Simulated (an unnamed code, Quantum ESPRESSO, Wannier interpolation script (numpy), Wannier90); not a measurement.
# free-standing triangular Ni monolayer, spacing 2.976 A: anisotropy of the anomalous Hall effect

The moments of free-standing triangular Ni monolayer, spacing 2.976 A are set along different axes. Does the Hall vector follow them, and does its size change?

Main program and level: unnamed code; PBE, plane waves, spinors with spin–orbit coupling; Wannier interpolation.

## (1) The starting structure

The cell holds 1 atom: 1 Ni. Its edges and angles: a = 2.976 Å, b = 2.976 Å, c = 14.000 Å, α = 90.0°, β = 90.0°, γ = 120.0°. model lattice. Vacuum lies along c.

 

## (2) The state with spin–orbit coupling, the unnamed code

Without spin–orbit coupling the anomalous Hall conductivity of a collinear magnet vanishes, so the run uses two-component states. It also sets the energy scale for the windows of the Wannier step. With the coupling on, the direction of the moments lowers the symmetry and decides which components may be finite. A path through the zone is solved too, as a test for the model.

Starting order: parallel moments, majority spin along (0.00, 0.00, 1.00).

input.yaml

```yaml
crystal:
  lattice:
    - [2.976, 0.0, 0.0]
    - [-1.488, 2.577292, 0.0]
    - [0.0, 0.0, 14.0]
  atoms:
    - { symbol: Ni, position: [0.0, 0.0, 0.5], spin: 1.0, spin_axis: [0.0, 0.0, 1.0] }
kpoints:
  mp_grid: { grid: [8, 8, 1] }
  band_path:
    path:
      - [0.0, 0.0, 0.0]
      - [0.499999971, 3.86e-08, 0.0]
      - [0.333333314, 0.3333333913, 0.0]
      - [0.0, 0.0, 0.0]
    npoints: 15
scf:
  occupations: { method: fermi_dirac, width: 0.05 }
  n_extra_bands: 10
  max_iter: 120
hamiltonian:
  xc: pbe
  pseudopotentials: { kind: nc_fr }
magnetization:
  noncollinear: true
  spin_orbit: true
basis:
  ecutwfc: 1070.0
output:
  write_bands: true
  eigenvalues: true
checkpoint:
  write: ck
```

Run with:

```sh
$ dft run input.yaml --threads 2 --pin off --max-ram 6144MiB --backend cpu --events-out ev --progress --plain --runs-dir out
```

Numbers of over 12 decimals in the logs are rounded to 6 here.

The log of the run:

```text
Warning: basis.ecutwfc = 1070 eV is below the records' recommended 1333.357926 eV, and the density's cutoff is lower with it unless basis.ecutrho_ratio is high enough to keep the records' density cutoff: compare with a run at a higher cutoff
scf.n_extra_bands = 10 over 18 filled bands (N_el = 18.0): the run solves 28 bands
Engine: dft, aarch64-unknown-linux-gnu
Pseudopotentials: kind: nc_fr
[...]
k-point 0: bands = [... 14 lower, -3.7357, -3.1619, -3.1384, -2.9674, -2.3471, -2.2609, -0.8261, -0.8021, ... 6 higher]
  k-point 1: bands = [... 14 lower, -3.6856, -3.1567, -3.1061, -2.9150, -2.5263, -2.3162, -0.3727, -0.2826, ... 6 higher]
  k-point 2: bands = [... 14 lower, -3.5511, -3.2038, -2.9711, -2.8289, -2.6784, -2.3671, 0.8456, 0.9679, ... 6 higher]
  k-point 9: bands = [... 14 lower, -3.0007, -2.9274, -2.7908, -2.6917, 1.1804, 1.3824, 1.5162, 1.8012, ... 6 higher]
[key lines of the parts left out:]
SCF converged after 14 iterations
Magnetization: |M| = 1.0671 μB,  M = (-0.0000, -0.0000, +1.0671) μB
Free energy (F): -4562.725784 eV
Fermi energy:    -2.501695 eV
```

Elapsed: 44 s, on 2 threads of Arm Neoverse V1, shared host; peak memory 0.88 GiB; 88 s of CPU time.

This step gave:

```
Fermi energy  : -2.502 eV
magnetization : 1.067 μB
```

The run ends ferromagnetic, in the typed pattern.

The cutoff lies under the one recommended for these potentials, to save time; total energies need not be converged at it.

## (3) Overlaps and projections

Hall sums need up to millions of k-points, far too many to solve directly. Wannier functions carry the Hamiltonian from a coarse mesh to any point. States in the frozen window are kept exactly on the mesh, and the wide outer window gives the s and p orbitals states to project on.

Trial orbitals: Ni 4s, Ni 4p and Ni 3d (18 spinor functions). The windows are counted from the Fermi energy of the run before: outer to 38.0 eV above it, frozen to 3.0 eV.

input.yaml, the sections that differ from step 2:

```yaml
kpoints:
  mp_grid: { grid: [8, 8, 1] }
checkpoint:
  read: ck
  post_process_only: true
output:
  wannier:
    kmesh: [5, 5, 1]
    projections:
      - { species: Ni, l: s, shell: 4 }
      - { species: Ni, l: p, shell: 4 }
      - { species: Ni, l: d, shell: 3 }
    seedname: w
    disentanglement: { window: [-6.48, 35.5], frozen_window: [-6.48, 0.5] }
# crystal, scf, hamiltonian, magnetization, basis: as in step 2
```

The log of the run:

```text
[...]
Ni: the file doesn't list 4p, so it is added from the neutral free atom
[...]
Crystal: 1 atoms, lattice volume = 107.380 Å³
Basis set: ecut = 1070 eV, 8433 PW (Γ)
Bands: 28, of which v1, the nominal top of the filled ones, is band 18 counted from 1 (17 counted from 0)
Symmetry: 12 space group operations + 12 with time reversal
[...]
k-points: 10 of 64 (time reversal used)
[...]
--- Band table (eV; the first three rows and the last of 10) ---
  k-point 0: bands = [... 14 lower, -3.7357, -3.1619, -3.1384, -2.9674, -2.3471, -2.2609, -0.8261, -0.8021, ... 6 higher]
  k-point 1: bands = [... 14 lower, -3.6856, -3.1567, -3.1061, -2.9150, -2.5263, -2.3162, -0.3727, -0.2826, ... 6 higher]
  k-point 2: bands = [... 14 lower, -3.5511, -3.2038, -2.9711, -2.8289, -2.6784, -2.3671, 0.8456, 0.9679, ... 6 higher]
  k-point 9: bands = [... 14 lower, -3.0007, -2.9274, -2.7908, -2.6917, 1.1804, 1.3824, 1.5162, 1.8012, ... 6 higher]
[key lines of the parts left out:]
Magnetization: |M| = 1.0671 μB,  M = (-0.0000, +0.0000, +1.0671) μB
Free energy (F): -4562.725784 eV
Fermi energy:    -2.501695 eV
```

It took 4.5 min on 2 threads; peak memory 2 GiB.

The run wrote the overlaps, projections and energies for the next step.

## (4) Sums over the zone

Now the model is summed over the zone. Several meshes show the convergence; the finer ones use the symmetry of the state to skip equivalent points.

A script picks the subspace from the projections, lowers the spread by a short descent, and takes spin and orbital operators from the orthonormalised projections. Pairs of states closer than 0.02 eV are damped in the spin and orbital sums (the key broadening serves the optics alone). Meshes are rounded to multiples of the Wannier mesh, and the results are averaged over the point group, which imposes its zeros and equalities. The tops of the windows are set anew from the energies on the Wannier mesh. The cell holds 14.0 Å along the normal, vacuum included. Logs give S/cm of that cell; tables and results give the sheet's conductance, and components with a current or field along the normal have no meaning. The axis is that of the majority spin, which the programs print as a positive magnetization.

berry.in

```
seed = w
model = projections
fermi_energy = -2.50169
temperature = 200
threads = 2
electrons = 10
moments = 0.000 0.000 1.028
meshes = 65 65 1  135 135 1  205 205 1
reduce_mesh = true
outer_window = -6.48 34.87
frozen_window = -6.48 0.50
subspace_iterations = 15
spread_steps = 150
start = atomic
broadening = 0.1
plane = -0.5 -0.5 -0.0  1 0 0  0 1 0
plane_points = 61
node_window = 0.2
node_mesh = 14
tight_binding_limit = true
bands_file = bands.tsv
path = 0 0 0  0.49999997 3.86e-08 0  0.33333331 0.33333339 0  0 0 0
check_window = 1.5
```

Run with:

```sh
$ python berry.py berry.in
```

The log of the run:

```text
Wannier interpolation of Berry-phase quantities

 bands 150, functions 18, k-points 25 (5 5 1), neighbours 8
 states in the outer window: 102 to 139; frozen: 10 to 14
 subspace: Omega_I = 12.6496 A^2 after 15 iterations; least singular value of the projections 1.93e-01; spread descent 46 steps; share on the trial orbitals 0.9611
 total spread 20.4506 A^2
   n      centre (A)                     spread (A^2)
   1   -0.0001    0.0000    6.9991     1.7944
   2    0.0000    0.0000    6.9992     1.8113
   3    0.0000    0.0000    7.0011     2.7470
   4    0.0000    0.0000    7.0010     2.7876
   5    0.0001    0.0000    7.0000     1.6540
   6    0.0000    0.0000    7.0000     1.6783
[...]
sums are averaged over 24 operations of the point group (12 with time reversal)
 Fermi level of the model for 10 electrons at 200 K: -2.4878 eV (+14 meV from the typed one)

 bands on the path within 1.5 eV of the Fermi level: miss against the run's own, r.m.s. 16.5 meV, largest 246 meV (733 levels)
 model ready after 4 s

 anomalous Hall conductivity at the Fermi level (S/cm)
   mesh            T = 0: yz          zx          xy    |  T: yz          zx          xy       seconds   points summed
   65   65    1          0.0         0.0       596.4  |         0.0         0.0       562.1       1.3      4225
  135  135    1          0.0         0.0       475.0  |         0.0         0.0       544.6       0.6      1875
  205  205    1          0.0         0.0       505.5  |         0.0         0.0       540.6       1.3      4025
 mesh 65 65 1: spin Hall z:xy x:yz y:zx     183.2       1.4       7.7; orbital     689.2     -72.2     -52.7; Nernst   0.000   0.000  -2.909
 mesh 135 135 1: spin Hall z:xy x:yz y:zx     174.3       1.3       8.0; orbital     696.4     -72.2     -69.5; Nernst   0.000   0.000  -2.924
 mesh 205 205 1: spin Hall z:xy x:yz y:zx     173.7       1.3       8.0; orbital     694.1     -72.2     -64.9; Nernst   0.000   0.000  -2.861
 without the off-diagonal position elements, mesh 135 135 1, at T:         0.0         0.0       547.6
 largest part removed by the averaging on the shifted mesh 65 65 1 (noise of model and mesh): ahc 0, shc 7, ohc 33

 at the Fermi level, T = 200 K: states below 10.000, density of states 4.112 /eV a cell
 anomalous Nernst conductivity yz zx xy (A/(m K)):     0.000     0.000    -2.861
 plasma energies xx yy zz (eV):    2.643    2.643    0.000
 spin moment of the model (muB):    0.000    0.000    0.979
 orbital moment about the atoms (muB):   0.0000   0.0000   0.1909
 spin Hall conductivity ((hbar/e) S/cm); rows current, columns field
   x         0.0        0.0        0.0
             0.0        0.0        1.3
             0.0       -8.0        0.0
   y         0.0        0.0       -1.3
             0.0        0.0        0.0
             8.0        0.0        0.0
   z         0.0      173.7        0.0
          -173.7        0.0        0.0
             0.0        0.0        0.0
 orbital (atom-centred) Hall conductivity ((hbar/e) S/cm); rows current, columns field
   x         0.0        0.0        0.0
             0.0        0.0      -72.2
             0.0       64.9        0.0
   y         0.0        0.0       72.2
             0.0        0.0        0.0
           -64.9        0.0        0.0
   z         0.0      694.1        0.0
          -694.1        0.0        0.0
             0.0        0.0        0.0
[...]
curvature map on 61 x 61 points: largest |Omega| x y z (A^2)        0.0        0.0      115.8

 touching points of neighbouring bands within 0.2 eV: 23 found (1 s; the search isn't exhaustive)
    k (fractional)              lower band  E-EF (eV)  Chern number
  -0.4813   0.0757   0.0000        9       0.028 line or unresolved
   0.0772  -0.4840   0.0000        9       0.027 line or unresolved
  -0.4825  -0.4256   0.0000        9       0.011 line or unresolved
  -0.4245  -0.4842   0.0000        9       0.011 line or unresolved
   0.2468  -0.3475   0.0000       11       0.069 line or unresolved
  -0.3471   0.2444   0.0000       11       0.069 line or unresolved
  -0.3476   0.0994   0.0000       11       0.070 line or unresolved
   0.0995  -0.3476   0.0000       11       0.070 line or unresolved
  -0.3440   0.3630   0.0000       11       0.083 line or unresolved
   0.3630  -0.3445   0.0000       11       0.083 line or unresolved
  -0.1555  -0.1866   0.0000       11       0.057 line or unresolved
  -0.1874  -0.1547   0.0000       11       0.057 line or unresolved
  -0.3995  -0.0676   0.0000        9       0.036 line or unresolved
  -0.0675  -0.3994   0.0000        9       0.036 line or unresolved
   0.4501  -0.0570   0.0000        9       0.045 line or unresolved
  -0.0575   0.4508   0.0000        9       0.044 line or unresolved
   0.4451   0.4575   0.0000        9       0.004 line or unresolved
  -0.0346   0.3599   0.0000       11       0.083 line or unresolved
   0.3599  -0.0345   0.0000       11       0.083 line or unresolved
  -0.0951  -0.2532   0.0000       11       0.071 line or unresolved
  -0.2549  -0.0937   0.0000       11       0.072 line or unresolved
  -0.4192   0.3834   0.0000        9       0.059 line or unresolved
   0.3831  -0.4181   0.0000        9       0.060 line or unresolved

 done after 9 s
```

Wall time 9.8 s (2 threads); peak memory 0.38 GiB.

The model follows the run's bands within 1.5 eV of the Fermi energy to 16 meV r.m.s. and 246 meV at worst, inside the 50 and 400 meV that were set as limits.

On the meshes from coarse to fine the Hall conductance at 200 K reads 2.031, 1.968 and 1.954 e²/h. The last step changes it by under 1 %, so at the Fermi energy the sum has settled for this model.

On the meshes from coarse to fine the spin Hall component z:xy at 200 K reads 0.662, 0.630 and 0.628 (hbar/e) e²/h. The last step changes it by under 1 %, so at the Fermi energy the sum has settled for this model.

T = 200 K, mesh [205, 205, 1]. The anomalous Hall conductivity, xy by shift of the Fermi energy, zero at the neutral filling:

```tsv
shift of the Fermi energy (eV)	anomalous Hall conductivity, xy (e²/h)
-1.50	-0.393
-1.40	-1.38
-1.35	-1.22
-1.25	-1.01
-1.20	-1.22
-1.10	-1.45
-1.00	-2.67
-0.95	-2.80
-0.85	-1.37
-0.75	-0.201
-0.70	-0.23
-0.60	-0.979
-0.55	-1.46
-0.45	-2.13
-0.35	-0.322
-0.30	0.612
-0.20	0.235
-0.10	0.708
-0.05	1.14
0.00	1.95
0.05	3.13
0.10	3.06
0.20	1.22
0.30	0.521
0.35	0.41
0.45	0.28
0.55	0.205
0.60	0.179
0.70	0.139
0.75	0.124
0.85	0.101
0.95	0.083
1.00	0.076
1.10	0.064
1.20	0.055
1.25	0.051
1.35	0.044
1.40	0.042
1.50	0.036
```

T = 200 K, mesh [205, 205, 1]. Spin Hall conductivity, z:xy against shift of the Fermi energy, zero at the neutral filling:

```tsv
shift of the Fermi energy (eV)	spin Hall conductivity, z:xy ((hbar/e) e²/h)
-1.50	-0.259
-1.40	-0.061
-1.30	0.19
-1.20	0.177
-1.10	0
-1.00	-0.275
-0.90	-0.948
-0.80	-0.062
-0.65	-0.076
-0.55	-0.071
-0.45	-0.011
-0.35	-0.006
-0.25	0.214
-0.15	0.28
-0.05	0.513
0.00	0.628
0.05	0.707
0.15	0.859
0.25	0.354
0.35	0.228
0.45	0.168
0.55	0.132
0.65	0.108
0.80	0.083
0.90	0.072
1.00	0.063
1.10	0.055
1.20	0.049
1.30	0.044
1.40	0.04
1.50	0.036
```

## (5) Self-consistent run, the unnamed code

The moments are set along another axis, and the chain is run anew.

Starting order: parallel moments, majority spin along (1.00, 0.00, 0.00).

input.yaml, the sections that differ from step 3:

```yaml
crystal:
  lattice:
    - [2.976, 0.0, 0.0]
    - [-1.488, 2.577292, 0.0]
    - [0.0, 0.0, 14.0]
  atoms:
    - { symbol: Ni, position: [0.0, 0.0, 0.5], spin: 1.0, spin_axis: [1.0, 0.0, 0.0] }
kpoints:
  mp_grid: { grid: [8, 8, 1] }
  band_path:
    path:
      - [0.0, 0.0, 0.0]
      - [0.499999971, 3.86e-08, 0.0]
      - [0.333333314, 0.3333333913, 0.0]
      - [0.0, 0.0, 0.0]
    npoints: 15
output:
  write_bands: true
  eigenvalues: true
checkpoint:
  write: ck
# scf, hamiltonian, magnetization, basis: as in step 3
```

Run with:

```sh
$ dft run input.yaml --threads 2 --pin off --max-ram 6144MiB --backend cpu --events-out ev --progress --plain --runs-dir out
```

The log of the run:

```text
[...]
Crystal: 1 atoms, lattice volume = 107.380 Å³
Basis set: ecut = 1070 eV, 8433 PW (Γ)
Bands: 28, of which v1, the nominal top of the filled ones, is band 18 counted from 1 (17 counted from 0)
Symmetry: 4 space group operations + 4 with time reversal
[...]
k-points: 21 of 64
Projection manifold: j_resolved (fully-relativistic pseudo-atomic orbitals)
[...]
k-point 0: bands = [... 14 lower, -3.6702, -3.1605, -3.0470, -3.0454, -2.3146, -2.2961, -0.8268, -0.8001, ... 6 higher]
  k-point 1: bands = [... 14 lower, -3.6634, -3.1213, -3.0982, -2.9447, -2.5262, -2.3159, -0.3726, -0.2816, ... 6 higher]
  k-point 2: bands = [... 14 lower, -3.5414, -3.1789, -2.9941, -2.8125, -2.6901, -2.3593, 0.8461, 0.9689, ... 6 higher]
  k-point 20: bands = [... 14 lower, -3.2476, -2.9462, -2.8044, -2.5986, -1.2178, -0.8398, 3.7258, 3.8316, ... 6 higher]
[key lines of the parts left out:]
SCF converged after 18 iterations
Magnetization: |M| = 1.0736 μB,  M = (+1.0736, -0.0000, +0.0000) μB
Free energy (F): -4562.727056 eV
Fermi energy:    -2.502478 eV
```

Run time: 74 s. Hardware: 2 threads; peak memory 0.98 GiB.

This step gave:

- Fermi energy: -2.502 eV
- magnetization: 1.074 μB

The run ends ferromagnetic, in the typed pattern.

## (6) The Wannier set

The Wannier step is made anew for this run.

Trial orbitals: Ni 4s, Ni 4p and Ni 3d (18 spinor functions). The windows are counted from the Fermi energy of the run before: outer to 38.0 eV above it, frozen to 3.0 eV.

input.yaml, the sections that differ from step 5:

```yaml
kpoints:
  mp_grid: { grid: [8, 8, 1] }
checkpoint:
  read: ck
  post_process_only: true
output:
  wannier:
    kmesh: [5, 5, 1]
    projections:
      - { species: Ni, l: s, shell: 4 }
      - { species: Ni, l: p, shell: 4 }
      - { species: Ni, l: d, shell: 3 }
    seedname: w
    disentanglement: { window: [-6.48, 35.5], frozen_window: [-6.48, 0.5] }
# crystal, scf, hamiltonian, magnetization, basis: as in step 5
```

The log of the run:

```text
[...]
Ni: the file doesn't list 4p, so it is added from the neutral free atom
[...]
Crystal: 1 atoms, lattice volume = 107.380 Å³
Basis set: ecut = 1070 eV, 8433 PW (Γ)
Bands: 28, of which v1, the nominal top of the filled ones, is band 18 counted from 1 (17 counted from 0)
Symmetry: 4 space group operations + 4 with time reversal
[...]
k-points: 21 of 64
[...]
--- Band table (eV; the first three rows and the last of 21) ---
  k-point 0: bands = [... 14 lower, -3.6702, -3.1605, -3.0470, -3.0454, -2.3146, -2.2961, -0.8268, -0.8001, ... 6 higher]
  k-point 1: bands = [... 14 lower, -3.6634, -3.1213, -3.0982, -2.9447, -2.5262, -2.3159, -0.3726, -0.2816, ... 6 higher]
  k-point 2: bands = [... 14 lower, -3.5414, -3.1789, -2.9941, -2.8125, -2.6901, -2.3593, 0.8461, 0.9689, ... 6 higher]
  k-point 20: bands = [... 14 lower, -3.2476, -2.9462, -2.8044, -2.5986, -1.2178, -0.8398, 3.7258, 3.8316, ... 6 higher]
[key lines of the parts left out:]
Magnetization: |M| = 1.0736 μB,  M = (+1.0736, -0.0000, -0.0000) μB
Free energy (F): -4562.727056 eV
Fermi energy:    -2.502478 eV
```

It took 7 min on 2 threads; peak memory 2.2 GiB.

The run wrote the overlaps, projections and energies for the next step.

(Continued in part 2 of 2.)

[Logs and program files are shortened in this print: banners, set-up blocks, solver, clock and traceback lines can be left out without a mark of their own.]

[Logs are printed without paths, hosts, clocks, repeated set-up lines and the standing remarks that a program may print on its own settings, such as how far it seeks lower states.]

[Hosts, paths, dates, database ids (printed as entryN), source tags and the programs' standing remarks are cut or masked in the printed files.]

[Where a cell is said to come from a database of computed structures, the database is the Materials Project.]

[Lattice constants of own cells that a recipe calls measured were typed without a cited source.]

[This study's Quantum ESPRESSO runs used version 7.5.]
